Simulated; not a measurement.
# Pt chain started as a zigzag under tension and compression

Wanted: energy, moment and open channels of the Pt chain started as a zigzag from 12 % compression to 30 % stretch.

Main program and level: unnamed code; DFT PBE, plane waves, PAW; relaxation of a chain's period, in the first sound run; inputs show where later runs differ.

## Step 1: The structure

The cell holds 2 atoms: 2 Pt. Cell: a = 9.000 Å, b = 7.500 Å, c = 4.563 Å, α = 90.0°, β = 90.0°, γ = 90.0°. Vacuum lies along a and b. The structure's axis is c.

## Step 2: The relaxed wire

Band widths follow the bond lengths, so the chain is relaxed first. The atoms and the third cell vector are free; the box across stays fixed as vacuum. Moments are seeded so that a magnetic state can form if it lies lower. A Fermi-Dirac smearing is set since the result may be a metal. The pressure printed is a third of the stress's trace over the whole box, vacuum included; only the stress along the axis is relaxed.

input.yaml

```yaml
crystal:
  lattice:
    - [9.0, 0.0, 0.0]
    - [0.0, 7.5, 0.0]
    - [0.0, 0.0, 4.5630731599]
  atoms:
    - { symbol: Pt, position: [0.432604749, 0.5, 0.0], spin: 0.6 }
    - { symbol: Pt, position: [0.567395251, 0.5, 0.5], spin: 0.6 }
magnetization:
  spin_polarized: true
kpoints:
  mp_grid: { grid: [1, 1, 18] }
scf:
  occupations: { method: fermi_dirac, width: 0.05 }
hamiltonian:
  xc: pbe
relax:
  cell: { fix: [a, b, alpha, beta, gamma] }
  max_steps: 60
```

On the command line:

```
dft run input.yaml --threads 4 --pin off --max-ram 8192MiB --backend cpu --events-out ev --progress --plain --runs-dir out
```

Numbers of over 12 decimals in the logs are rounded to 6 here.

The log of the run:

```text
Engine: dft, x86_64-unknown-linux-gnu
Pseudopotentials: kind: paw
Pseudopotential: Pt, paw, valence charge 18, recommended cutoff 420 eV (normal), Pt.paw
Functional definition: PBE
  parameter kappa = 0.804
  parameter beta = 0.066725
  exchange = pbe_x(kappa = kappa, mu = beta*pi^2/3)
  correlation = pbe_c(beta = beta)
Crystal: 2 atoms, lattice volume = 308.007 Å³
Basis set: ecut = 420 eV, 5997 PW (Γ), exchange–correlation on 128×108×64 points (8 copies of the dense FFT grid, shifted against one another)
Bands: 23, of which v1, the nominal top of the filled ones, is band 18 counted from 1 (17 counted from 0)
Symmetry: 8 space group operations
Space group: Pmma (ITA 51), of the structure as read, at distance tolerance 6.8e-5 Å
Magnetic group: BNS 51.289 (UNI 387), of the structure as read, at distance tolerance 6.8e-5 Å
k-points: 10 of 18
Non-local potential: Pt, projectors of the file, l = 0: 3, l = 1: 2, l = 2: 2, l = 3: 1
PAW form: soft (Blöchl's): semilocal exchange-correlation on the pseudo side does not see the compensation charge
PAW one-centre angular grid: Pt, 590 points (default); XC on 64 Gauss nodes
Initial density: superposition of atomic densities (neutral atoms: chi_scale 0, normalization atom)
Starting moments: Σ|m| = 1.2 μB on 2 of 2 sites
Initial wavefunctions: pseudopotential atomic-orbital guess
Functional: x = pbe(κ = 0.804, μ = 0.219515), c = pbe(β = 0.066725)
SCF iter   1: F=—  HF=-25040.750380 eV  |F-HF|=—  |Δ(HF+E_count)|=         —  Δρ=1.39e-2 (↑1.16e-2 ↓1.39e-2)  dr2=1.59e0  dr2_m=6.33e-2  M=1.122 μB ∫|m|=1.143 μB  β_m=0.30  ethr=3.10e-3  ⟨swp⟩=6.0  Hψ=2102  notcnv=0
Mixer restart at iter 1: flushing history
preconditioner: auto → LDOS  [metal: Δε(μ)=0.064 eV  Ē_g=5.042 eV  σ=0.050 eV  W_gap=0.29  n_scr=38 (ndim 8)  ℏωp=9.5 eV  f_vac=0.719  D(μ)=4.04/eV (n_scr^D=12)]
spin=Collinear: LDOS preconditioning applied to the charge; magnetization (m = ρ↑ − ρ↓) channel mixes plain (no charge-response kernel on spin).
SCF iter   2: F=—  HF=-25040.693799 eV  |F-HF|=—  |Δ(HF+E_count)|=   5.66e-2  Δρ=8.47e-3 (↑6.47e-3 ↓8.47e-3)  dr2=3.97e-1  dr2_m=3.61e-2  M=1.154 μB ∫|m|=1.177 μB  β_m=0.45  ethr=3.10e-3  ⟨swp⟩=2.7  Hψ=908  notcnv=0
SCF iter   3: F=—  HF=-25040.821552 eV  |F-HF|=—  |Δ(HF+E_count)|=   1.28e-1  Δρ=2.65e-3 (↑2.07e-3 ↓2.65e-3)  dr2=1.87e-2  dr2_m=7.41e-3  M=1.198 μB ∫|m|=1.235 μB  β_m=0.64  ethr=1.10e-3  ⟨swp⟩=2.0  Hψ=754  notcnv=0
SCF iter   4: F=—  HF=-25040.847408 eV  |F-HF|=—  |Δ(HF+E_count)|=         —  Δρ=1.10e-3 (↑1.10e-3 ↓9.96e-4)  dr2=6.49e-4  dr2_m=2.86e-3  M=1.292 μB ∫|m|=1.347 μB  β_m=0.64  ethr=5.18e-5  ⟨swp⟩=2.4  Hψ=956  notcnv=0
Mixer restart at iter 4: flushing history
SCF iter   5: F=—  HF=-25040.847889 eV  |F-HF|=—  |Δ(HF+E_count)|=   4.81e-4  Δρ=5.35e-4 (↑5.21e-4 ↓5.35e-4)  dr2=1.64e-4  dr2_m=7.27e-4  M=1.300 μB ∫|m|=1.361 μB  β_m=0.82  ethr=1.80e-6  ⟨swp⟩=2.5  Hψ=795  notcnv=0
SCF iter   6: F=—  HF=-25040.848190 eV  |F-HF|=—  |Δ(HF+E_count)|=   3.02e-4  Δρ=1.19e-4 (↑1.19e-4 ↓6.89e-5)  dr2=3.62e-5  dr2_m=1.70e-5  M=1.314 μB ∫|m|=1.383 μB  β_m=0.74  ethr=4.55e-7  ⟨swp⟩=2.7  Hψ=972  notcnv=0
SCF iter   7: F=—  HF=-25040.848192 eV  |F-HF|=—  |Δ(HF+E_count)|=   1.23e-6  Δρ=3.13e-5 (↑2.35e-5 ↓3.13e-5)  dr2=2.22e-6  dr2_m=1.67e-6  M=1.315 μB ∫|m|=1.385 μB  β_m=0.77  ethr=1.00e-7  ⟨swp⟩=2.7  Hψ=800  notcnv=0
SCF iter   8: F=—  HF=-25040.848194 eV  |F-HF|=—  |Δ(HF+E_count)|=   1.92e-6  Δρ=1.26e-5 (↑1.26e-5 ↓1.09e-5)  dr2=2.31e-7  dr2_m=3.43e-7  M=1.316 μB ∫|m|=1.387 μB  β_m=0.88  ethr=6.16e-9  ⟨swp⟩=2.5  Hψ=838  notcnv=0
SCF iter   9: F=—  HF=-25040.848194 eV  |F-HF|=—  |Δ(HF+E_count)|=   6.64e-7  Δρ=2.39e-6 (↑1.71e-6 ↓2.39e-6)  dr2=1.14e-8  dr2_m=8.76e-9  M=1.317 μB ∫|m|=1.388 μB  β_m=0.94  ethr=6.43e-10  ⟨swp⟩=2.6  Hψ=965  notcnv=0
SCF iter  10: F=-25040.848194 eV  HF=-25040.848194 eV  |F-HF|=3.82e-10  |Δ(HF+E_count)|=   1.36e-8  Δρ=7.19e-7 (↑2.75e-7 ↓7.19e-7)  dr2=1.22e-9  dr2_m=2.37e-10  M=1.317 μB ∫|m|=1.388 μB  ethr=3.17e-11  ⟨swp⟩=1.9  Hψ=1350  notcnv=0
SCF 1 converged in 10 iterations: F = -25040.848194 eV  dr2 = 1.22e-9
  greatest PAW one-centre occupation: 1.000 electrons in one spin orbital (limit 2), on the Pt atom at site 1 (counted from 0), in its partial waves of l = 0
relax step   1: F+E_penalty+E_count = -25040.84819424 eV  Δ(F+E_penalty+E_count) = +0.000e0 eV  max|allowed force component| = 2.030e0 eV/Å  Δτ_max = 0.0000 Å  P = -2.028 GPa  Ω = 308.007 Å³  fix = [a, b, alpha, beta, gamma]  reactions: a -1.306, b -0.096 GPa  (10 SCF iters, dr2 threshold 1.00e-7 eV, accepted)
Crystal: 2 atoms, lattice volume = 301.509 Å³
Basis set: ecut = 420 eV, 5913 PW (Γ), exchange–correlation on 128×108×64 points (8 copies of the dense FFT grid, shifted against one another)
Initial density: handed on by an earlier stage of this run
Starting moments: Σ|m| = 1.2 μB on 2 of 2 sites; this step starts from the density that it was given
Initial wavefunctions: those handed on with the density
iter 1 solved again at ethr=9.94e-4 eV; its pass at ethr=3.10e-3 eV (dr2=3.58e-1 eV) is discarded
SCF iter   1: F=—  HF=-25041.315349 eV  |F-HF|=—  |Δ(HF+E_count)|=         —  Δρ=1.19e-2 (↑1.19e-2 ↓7.29e-3)  dr2=3.54e-1  dr2_m=1.76e-1  M=0.574 μB ∫|m|=0.625 μB  β_m=0.30  ethr=9.94e-4  ⟨swp⟩=1.0  Hψ=2598  notcnv=0
preconditioner: auto → LDOS  [metal: Δε(μ)=0.095 eV  Ē_g=5.533 eV  σ=0.050 eV  W_gap=0.41  n_scr=38 (ndim 8)  ℏωp=9.6 eV  f_vac=0.738  D(μ)=5.32/eV (n_scr^D=34)]
spin=Collinear: LDOS preconditioning applied to the charge; magnetization (m = ρ↑ − ρ↓) channel mixes plain (no charge-response kernel on spin).
SCF iter   2: F=—  HF=-25041.266331 eV  |F-HF|=—  |Δ(HF+E_count)|=   4.90e-2  Δρ=8.48e-3 (↑8.48e-3 ↓5.46e-3)  dr2=1.29e-1  dr2_m=1.01e-1  M=0.529 μB ∫|m|=0.571 μB  β_m=0.60  ethr=9.83e-4  ⟨swp⟩=2.0  Hψ=546  notcnv=0
SCF iter   3: F=—  HF=-25041.271647 eV  |F-HF|=—  |Δ(HF+E_count)|=   5.32e-3  Δρ=2.20e-3 (↑2.20e-3 ↓2.04e-3)  dr2=1.42e-3  dr2_m=1.17e-2  M=0.344 μB ∫|m|=0.361 μB  β_m=0.72  ethr=3.59e-4  ⟨swp⟩=2.6  Hψ=782  notcnv=0
SCF iter   4: F=—  HF=-25041.274960 eV  |F-HF|=—  |Δ(HF+E_count)|=   3.31e-3  Δρ=9.45e-4 (↑9.45e-4 ↓8.16e-4)  dr2=2.86e-4  dr2_m=2.02e-3  M=0.222 μB ∫|m|=0.230 μB  β_m=0.86  ethr=3.94e-6  ⟨swp⟩=2.0  Hψ=1012  notcnv=0
SCF iter   5: F=—  HF=-25041.275524 eV  |F-HF|=—  |Δ(HF+E_count)|=   5.64e-4  Δρ=4.68e-4 (↑2.70e-4 ↓4.68e-4)  dr2=3.49e-4  dr2_m=3.24e-4  M=0.129 μB ∫|m|=0.132 μB  β_m=0.90  ethr=7.95e-7  ⟨swp⟩=2.9  Hψ=1057  notcnv=0
[...]
SCF iter   9: F=-25041.421334 eV  HF=-25041.421334 eV  |F-HF|=6.95e-10  |Δ(HF+E_count)|=   2.51e-9  Δρ=8.32e-7 (↑7.43e-7 ↓8.32e-7)  dr2=2.07e-9  dr2_m=8.34e-10  M=0.000 μB ∫|m|=0.000 μB  β_m=0.97  ethr=3.54e-10  ⟨swp⟩=2.0  Hψ=1605  notcnv=0
SCF iter  10: F=-25041.421334 eV  HF=-25041.421334 eV  |F-HF|=3.64e-10  |Δ(HF+E_count)|=   2.09e-9  Δρ=2.80e-7 (↑2.65e-7 ↓2.80e-7)  dr2=5.71e-10  dr2_m=5.26e-11  M=-0.000 μB ∫|m|=0.000 μB  ethr=5.76e-12  ⟨swp⟩=1.0  Hψ=1346  notcnv=0
the starting moments were not kept: the SCF closed with an absolute magnetisation of 3.4e-5 μB, where they sum to 1.2 μB in size (2 sites). That is at most 0.1 of that sum. Measured as dr2_m measures the in/out step, that magnetisation stands 2.1e-10 eV from none, at or under the dr2_threshold of 2.0e-7 eV: it is no larger than a step whose dr2_m would equal this threshold.
SCF 3 converged in 10 iterations: F = -25041.421334 eV  dr2 = 5.71e-10
relax step   3: F+E_penalty+E_count = -25041.42133399 eV  Δ(F+E_penalty+E_count) = -1.456e-1 eV  max|allowed force component| = 6.676e-3 eV/Å  Δτ_max = 0.0796 Å  P = -0.268 GPa  Ω = 291.026 Å³  energy of the carried Pulay correction = +8.577e-4 eV  fix = [a, b, alpha, beta, gamma]  reactions: a -0.024, b -0.093 GPa  (10 SCF iters, dr2 threshold 2.00e-7 eV, accepted)
[...]
relax step   4: F+E_penalty+E_count = -25041.42725385 eV  Δ(F+E_penalty+E_count) = -5.920e-3 eV  max|allowed force component| = 1.524e-1 eV/Å  Δτ_max = 0.0112 Å  P = +0.135 GPa  Ω = 286.246 Å³  energy of the carried Pulay correction = +1.108e-3 eV  fix = [a, b, alpha, beta, gamma]  reactions: a +0.064, b -0.093 GPa  (9 SCF iters, dr2 threshold 2.00e-7 eV, accepted)
[...]
relax step   5: F+E_penalty+E_count = -25041.42916659 eV  Δ(F+E_penalty+E_count) = -1.913e-3 eV  max|allowed force component| = 6.941e-3 eV/Å  Δτ_max = 0.0020 Å  P = -0.036 GPa  Ω = 287.473 Å³  energy of the carried Pulay correction = +1.043e-3 eV  fix = [a, b, alpha, beta, gamma]  reactions: a -0.018, b -0.093 GPa  (8 SCF iters, dr2 threshold 2.00e-7 eV, accepted)
Basis set: ecut = 420 eV, 5601 PW (Γ), exchange–correlation on 128×108×60 points (8 copies of the dense FFT grid, shifted against one another)
Initial wavefunctions: pseudopotential atomic-orbital guess (no wavefunctions were taken with the density)
iter 1 solved again at ethr=4.61e-7 eV; its pass at ethr=3.10e-3 eV (dr2=1.66e-4 eV) is discarded
SCF iter   1: F=—  HF=-25041.427122 eV  |F-HF|=—  |Δ(HF+E_count)|=         —  Δρ=6.44e-5 (↑6.44e-5 ↓6.44e-5)  dr2=9.43e-6  dr2_m=1.06e-10  M=-0.000 μB ∫|m|=0.000 μB  β_m=0.65  ethr=4.61e-7  ⟨swp⟩=3.0  Hψ=3292  notcnv=0
preconditioner: auto → LDOS  [metal: Δε(μ)=0.077 eV  Ē_g=5.642 eV  σ=0.050 eV  W_gap=0.35  n_scr=8 (ndim 8)  ℏωp=9.8 eV  f_vac=0.731  D(μ)=3.80/eV (n_scr^D=12)]
spin=Collinear: LDOS preconditioning applied to the charge; magnetization (m = ρ↑ − ρ↓) channel mixes plain (no charge-response kernel on spin).
SCF iter   2: F=—  HF=-25041.427043 eV  |F-HF|=—  |Δ(HF+E_count)|=   7.87e-5  Δρ=2.06e-5 (↑2.06e-5 ↓2.06e-5)  dr2=1.15e-6  dr2_m=1.26e-10  M=-0.000 μB ∫|m|=0.000 μB  β_m=0.54  ethr=2.62e-8  ⟨swp⟩=2.4  Hψ=855  notcnv=0
SCF iter   3: F=—  HF=-25041.427045 eV  |F-HF|=—  |Δ(HF+E_count)|=   1.31e-6  Δρ=7.33e-6 (↑7.33e-6 ↓7.28e-6)  dr2=1.72e-7  dr2_m=1.07e-10  M=-0.000 μB ∫|m|=0.000 μB  β_m=0.58  ethr=3.19e-9  ⟨swp⟩=2.0  Hψ=614  notcnv=0
SCF iter   4: F=—  HF=-25041.427045 eV  |F-HF|=—  |Δ(HF+E_count)|=   2.19e-7  Δρ=1.65e-6 (↑1.65e-6 ↓1.54e-6)  dr2=1.62e-8  dr2_m=8.37e-11  M=-0.000 μB ∫|m|=0.000 μB  β_m=0.73  ethr=4.78e-10  ⟨swp⟩=2.4  Hψ=744  notcnv=0
SCF iter   5: F=—  HF=-25041.427045 eV  |F-HF|=—  |Δ(HF+E_count)|=   2.23e-8  Δρ=3.29e-7 (↑3.16e-7 ↓3.29e-7)  dr2=5.44e-10  dr2_m=7.45e-11  M=-0.000 μB ∫|m|=0.000 μB  β_m=0.73  ethr=4.50e-11  ⟨swp⟩=2.0  Hψ=650  notcnv=0
SCF iter   6: F=—  HF=-25041.427045 eV  |F-HF|=—  |Δ(HF+E_count)|=   3.89e-9  Δρ=1.86e-7 (↑1.53e-7 ↓1.86e-7)  dr2=2.62e-11  dr2_m=6.62e-11  M=-0.000 μB ∫|m|=0.000 μB  β_m=0.86  ethr=1.51e-12  ⟨swp⟩=2.0  Hψ=664  notcnv=0
SCF iter   7: F=—  HF=-25041.427045 eV  |F-HF|=—  |Δ(HF+E_count)|=  1.02e-10  Δρ=1.42e-7 (↑1.08e-7 ↓1.42e-7)  dr2=1.28e-11  dr2_m=3.99e-11  M=-0.000 μB ∫|m|=0.000 μB  β_m=0.93  ethr=1.00e-12  ⟨swp⟩=1.2  Hψ=465  notcnv=0
SCF iter   8: F=-25041.427045 eV  HF=-25041.427045 eV  |F-HF|=0.00e0  |Δ(HF+E_count)|=  2.18e-11  Δρ=5.76e-8 (↑5.76e-8 ↓3.28e-8)  dr2=1.75e-11  dr2_m=2.60e-12  M=-0.000 μB ∫|m|=0.000 μB  ethr=1.00e-12  ⟨swp⟩=4.1  Hψ=2034  notcnv=0
the starting moments were not kept: the SCF closed with an absolute magnetisation of 3.6e-5 μB, where they sum to 1.2 μB in size (2 sites). That is at most 0.1 of that sum.
SCF 6 converged in 8 iterations: F = -25041.427045 eV  dr2 = 1.75e-11
relax step   6: F+E_penalty+E_count = -25041.42704477 eV  Δ(F+E_penalty+E_count) = +2.122e-3 eV  max|allowed force component| = 7.114e-3 eV/Å  Δτ_max = 0.0000 Å  P = -0.034 GPa  Ω = 287.473 Å³  fix = [a, b, alpha, beta, gamma]  reactions: a -0.017, b -0.095 GPa  stress off target by 9.74e-3 GPa on what of the cell is left free  SCF on the basis re-selected at this cell (its energy is not comparable with the rows above)  (8 SCF iters)
basis re-selected at this cell: Δ(F+E_penalty+E_count) = +2.122e-3 eV, ΔP = +0.002 GPa vs the last step (what re-selecting the basis moved, of the pressure what is left beyond the Pulay correction that the steps carried, after the strain that the cell walked since its last selection, with what the two solves' SCF thresholds leave and, on support functions, any second-order correction that the steps lacked; it is no measure of the basis error at this ecutwfc). The dense FFT grid was sized anew with the basis: this SCF ran on 64×54×30 points, the steps before it on 64×54×32, so part of this shift can come from that change (see relax.cell in the input reference). [rest of the remark cut]
SCF converged after 8 iterations
Magnetization: -0.0000 μB (18.0000 up, 18.0000 down)
Absolute magnetization: 0.0000 μB (∫|ρ↑−ρ↓|, with the PAW one-centre terms)
Spin contamination: 0.0000 ħ² per cell (⟨S²⟩ above its minimum at these occupations)
Per-site moments (μB) at R_I (Å): [(-1.4675255468529736e-5, 0.971967), (-1.4675255468388808e-5, 0.971967)]
Free energy (F): -25041.427045 eV
Harris-Foulkes:  -25041.427045 eV  (|F-HF|=0.00e0)
Internal energy: -25041.394948 eV  (E = F + TS)
E sigma→0 (E₀):  -25041.410996 eV
Entropy (-TS):   -0.032097 eV (-16.048 meV/atom)
Fermi energy:    -2.706025 eV
--- Per-component energies (eV) ---
  E_band       = -1152.795348
  E_kinetic    = 1272.511588
  E_local      = -11541.554609  (includes V_loc(G=0)·N_el)
  E_nonlocal   = 403.355081
  E_hartree    = 4947.163395
  E_xc         = -518.540473
  E_vxc        = -598.217554  (∫ρ·V_xc dr)
  E_paw        = -18910.708464  (= ΣΔE_a)
  E_vpaw       = -583.216563  (= ΣTr[D̂ρ^β])
  E_aug_tail   = 0.000392  (compensation charges beyond the density's cutoff)
  E_ewald      = -693.621858
  E_smearing   = -0.032097  (= −TS)
  E_closure    = 0.000000  (closes the sum)
  Σ components = -25041.427045   (vs F -25041.427045, Δ=0.00e0)
--- Forces (eV/Å), atoms counted from 1 ---
  atom   1  Pt    -0.00711429    -0.00000000     0.00000000
  atom   2  Pt     0.00711429    -0.00000000     0.00000000
  max |Σ_I F_I| component: 8.67e-19 eV/Å
--- Stress (GPa, compression-positive) ---
       -0.017475       0.000000      -0.000000
        0.000000      -0.095002      -0.000000
       -0.000000      -0.000000       0.009741
  P = ⅓ Tr σ = -0.0342 GPa (-0.342 kbar)
--- Relaxed structure (5 steps of the walk, 5 accepted, 1 SCFs on fresh bases) ---
  F+E_penalty+E_count = -25041.42704477 eV   max|allowed force component| = 7.114e-3 eV/Å   (the final SCF, on the basis selected at the relaxed cell)
  cell:  # Å, volume = 287.4730 Å³
    - [9.0, 0.0, 0.0]
    - [0.0, 7.5, 0.0]
    - [0.0, 0.0, 4.258859]
  atoms:
    - { symbol: Pt, position: [0.443957, 0.500000, 0.0] }
    - { symbol: Pt, position: [0.556043, 0.500000, 0.5] }
```

It took 58 s on 4 threads of Intel Xeon Platinum 8488C (Sapphire Rapids), shared host; peak memory 0.67 GiB.

Step by step:

| step | energy less that of the first step (eV) | largest force component (eV/Å) | pressure (GPa) | volume (Å³) |
| --- | --- | --- | --- | --- |
| 1 | 0.0000 | 2.0300 | -2.03 | 308.01 |
| 2 | -0.4275 | 0.7895 | -0.44 | 301.51 |
| 3 | -0.5731 | 0.0067 | -0.27 | 291.03 |
| 4 | -0.5791 | 0.1524 | 0.13 | 286.25 |
| 5 | -0.5810 | 0.0069 | -0.04 | 287.47 |
| 6* | -0.5789 | 0.0071 | -0.03 | 287.47 |

Relaxation steps marked * repeat the geometry before them on a plane-wave basis chosen anew for their cell, so energy and pressure can jump there.

Forces are held to the 8 operations that the run works with; a distortion that breaks them can't arise in this run.

| cell as run | before | after | change |
| --- | --- | --- | --- |
| c (Å) | 4.563 | 4.259 | -6.7 % |

The atoms that moved most (Å, along periodic axes as changes of fractional coordinates times the final cell, across vacuum about the mean position):

| atom | dx | dy | dz | length |
| --- | --- | --- | --- | --- |
| Pt1 | 0.102 | 0.000 | 0.000 | 0.102 |
| Pt2 | -0.102 | 0.000 | 0.000 | 0.102 |

The relaxed structure:

```xyz
2
Lattice="9.0000 0.0000 0.0000 0.0000 7.5000 0.0000 0.0000 0.0000 4.2589" Properties=species:S:1:pos:R:3
Pt    3.9956    3.7500    0.0000
Pt    5.0044    3.7500    2.1294
```

Numbers from this step:

```
energy at zero smearing    : -25041.4110 eV
cell length along the wire : 4.259 Å
```

The cell's length comes to 4.259 Å with no moment.

(Part 1 of 4 ends here.)

[Logs are printed without paths, hosts, clocks, repeated set-up lines and the standing remarks that a program may print on its own settings, such as how far it seeks lower states.]

[Hosts, paths, dates, database ids (printed as entryN), source tags and the programs' standing remarks are cut or masked in the printed files.]
